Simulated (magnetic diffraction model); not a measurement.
**Solving a magnetic structure from powder neutron data: NdCoS3**

Space group P6_3/mmc (no. 194), a = 4.4060 Å, c = 13.7540 Å.

```csv
site,atom,x,y,z
2a,Nd,0,0,1/2
2c,Co,2/3,1/3,3/4
2b,S,0,0,1/4
4f,S,2/3,1/3,0.5879
```

The compound is invented for this exercise: a known structure type with other elements, its cell scaled to their sizes and not relaxed.

Only Nd and Co are taken to order (form factors of Nd3+ and Co3+); orders and moment sizes are assumed, and not adapted to the symmetry. Radiation: neutrons of λ = 2.52 Å, 8° to 80°; isotropic B of 0.46 Å² (Nd), 0.52 Å² (Co) and 0.6 Å² (S). The intensities are simulated: I ∝ L Σ (|F_N|² + |F_M⊥|²) for unpolarised neutrons, with F_M = 2.695 fm/μB × Σ f(s) S exp(2πi Q·r) exp(−B s²) at Q = H ± k (one set where k and −k are equivalent), only the part normal to Q counting and L = 1/(sin²θ cos θ). For collinear order S is the moment m, which repeats by lattice and centring translations R with the sign exp(−2πi k·R). Form factors are spin-only for 3d ions and dipole or tabulated for f ions, scattering lengths are Sears's of 1992, and absorption is left out. A label names one of the reflections at its angle. The strongest nuclear line in the range is 100, and lines under 0.2 are left out.

Above the ordering temperature:

```csv
2θ (°),index,I
21.11,(0 0 2),19.6
38.56,(1 0 0),32.1
40.08,(1 0 1),32.3
42.99,(0 0 4),19.6
44.38,(1 0 2),27.9
50.89,(1 0 3),7.1
59.11,(1 0 4),88.7
66.69,(0 0 6),1.0
68.76,(1 0 5),9.2
69.77,(1 1 0),100.0
73.82,(1 1 2),12.9
79.77,(1 0 6),38.2
```

Below it (cell unchanged):

```
2θ (°)      I
 21.11   19.7
 38.56   39.6
 40.08   62.0
 42.99   66.9
 44.38  123.7
 50.89   29.0
 59.11  100.2
 66.69    1.3
 68.76   21.0
 69.77  124.1
 73.82   13.8
 79.77   77.2
```

**Question.** Find the propagation vector, then choose among these models:
A. collinear moments along [120], 3.1 μB on Nd and 3.06 μB on Co; signs + at (0, 0, 1/2), + at (0, 0, 0), + at (2/3, 1/3, 3/4), + at (1/3, 2/3, 1/4)
B. collinear moments along [100], 3.1 μB on Nd and 3.06 μB on Co; signs + at (0, 0, 1/2), + at (0, 0, 0), + at (2/3, 1/3, 3/4), + at (1/3, 2/3, 1/4)
C. collinear moments along [100], 3.1 μB on Nd and 3.06 μB on Co; signs + at (0, 0, 1/2), − at (0, 0, 0), − at (2/3, 1/3, 3/4), − at (1/3, 2/3, 1/4)
D. collinear moments along [120], 3.1 μB on Nd and 3.06 μB on Co; signs + at (0, 0, 1/2), − at (0, 0, 0), − at (2/3, 1/3, 3/4), − at (1/3, 2/3, 1/4)

No line moves, and magnetic intensity falls on nuclear lines such as the one at 44.38°, so the magnetic cell equals the chemical primitive cell: k = 0.

Magnetic intensity, observed (below minus above) and for each model:

| 2θ (°) | index | observed | A | B | C | D |
| --- | --- | --- | --- | --- | --- | --- |
| 10.51 | (0 0 1) | <0.2 | <0.2 | <0.2 | 223.4 | 223.4 |
| 21.11 | (0 0 2) | 0.1 | 0.1 | 0.1 | 50.9 | 50.9 |
| 40.08 | (1 0 1) | 29.7 | 29.7 | 29.7 | 78.8 | 78.8 |
| 42.99 | (0 0 4) | 47.2 | 47.2 | 47.2 | 10.4 | 10.4 |
| 44.38 | (1 0 2) | 95.8 | 95.8 | 95.8 | 8.9 | 8.9 |
| 50.89 | (1 0 3) | 21.9 | 21.9 | 21.9 | 62.0 | 62.0 |
| 68.76 | (1 0 5) | 11.8 | 11.8 | 11.8 | 38.1 | 38.1 |
| 79.77 | (1 0 6) | 39.0 | 39.0 | 39.0 | 2.8 | 2.8 |

Models A and B match alike on every line, so these data can't choose among them (such ties are often domains of one structure).

The absence at (0 0 1) is telling: the sublattices cancel there.

The structure used: k = (0 0 0), collinear moments along [120], 3.1 μB on Nd and 3.06 μB on Co; signs + at (0, 0, 1/2), + at (0, 0, 0), + at (2/3, 1/3, 3/4), + at (1/3, 2/3, 1/4).

[Logs are printed without paths, hosts, clocks, repeated set-up lines and the standing remarks that a program may print on its own settings, such as how far it seeks lower states.]
